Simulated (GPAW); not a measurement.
## carbon nanotube (3, 3); one C replaced by Co: current against bias, fitted and tested on a withheld row

System: carbon nanotube (3, 3); one C replaced by Co, 143 C and 1 Co in the cell. Cell as run: a = 12.068, b = 12.068, c = 29.514 Å, angles 90.0, 90.0, 90.0°, 144 atoms. From the study “A carbon nanotube (3, 3); one C replaced by Co: transmission at several levels”.

Method: GPAW LCAO, PAW setups; Landauer transmission from Green's functions with principal layers (ASE), zero bias; GPAW LCAO, PAW setups; Landauer transmission from Green's functions with principal layers (ASE), zero bias (GPAW 26.7.0). Settings shared by all rows: szp(dzp) basis, PBE, grid spacing 0.18 Å, smearing width 0.1 eV, energies (-2, 2, 0.05) eV, broadening 0.0001 eV, 1×1×3 SCF mesh, 15 k-points along the leads, period 7.37854 Å, temperature 300 K, collinear spin, repeats 2, starting moments on C and Co, summing to 4 μB. The geometry was built from estimated bond lengths and not relaxed, so the numbers describe this model structure. The currents use the zero-bias T(E) throughout, which holds only while the bias is small against the distance to the nearest feature. One magnetic start was tried; another order may lie lower.

Current through one cell, from the zero-bias transmission. not self-consistent under bias; the bias window is split evenly.

Results; the value marked ? is withheld:

```tsv
bias (V)	current (μA)
0.1	12.4
0.2	24.6
0.5	60.2
1	?
1.5	149.2
2	206.2
```

Choose a law, fit it, and give the withheld current (bias = 1 V).

**Law.** With a transmission fixed at zero bias and a window split evenly, the current is odd in the bias: the first term is the conductance and the next ones follow the change of the transmission across the window. In symbols, I = c1 V + c3 V³ + c5 V⁵, with current in μA.

**Fit.** Least squares on 5 rows gives c1 = 124.663, c3 = -18.66 and c5 = 3.3174.

```tsv
bias (V)	computed	fit	computed − fit
0.1	12.4	12.45	-0.05
0.2	24.6	24.78	-0.18
0.5	60.2	60.10	0.10
1.5	149.2	149.21	-0.01
2	206.2	206.20	0.00
```

In this fit the linear term is a conductance of 1.61 G₀ (G₀ = 77.48 μS).

**Prediction.** At bias = 1 V the law predicts 109.32 μA. The computed value is 112.3 μA, 2.98 above the prediction (2.7 % of it). The row lies between fitted rows, so this is an interpolation. The miss is 31 times the rms residual of the fit, 0.10.

So the prediction fails: the law follows the fitted rows but not this one.

Measured cost: 44 min on 1 thread of Arm Neoverse V1, shared host (GPAW, transmission, PBE, LCAO, spin-polarised, CoC143, 144 atoms, k-mesh 1×1×3, basis szp(dzp), transverse mesh 1×1).

[Logs are printed without paths, hosts, clocks, repeated set-up lines and the standing remarks that a program may print on its own settings, such as how far it seeks lower states.]

[Hosts, paths, dates, database ids (printed as entryN), source tags and the programs' standing remarks are cut or masked in the printed files.]
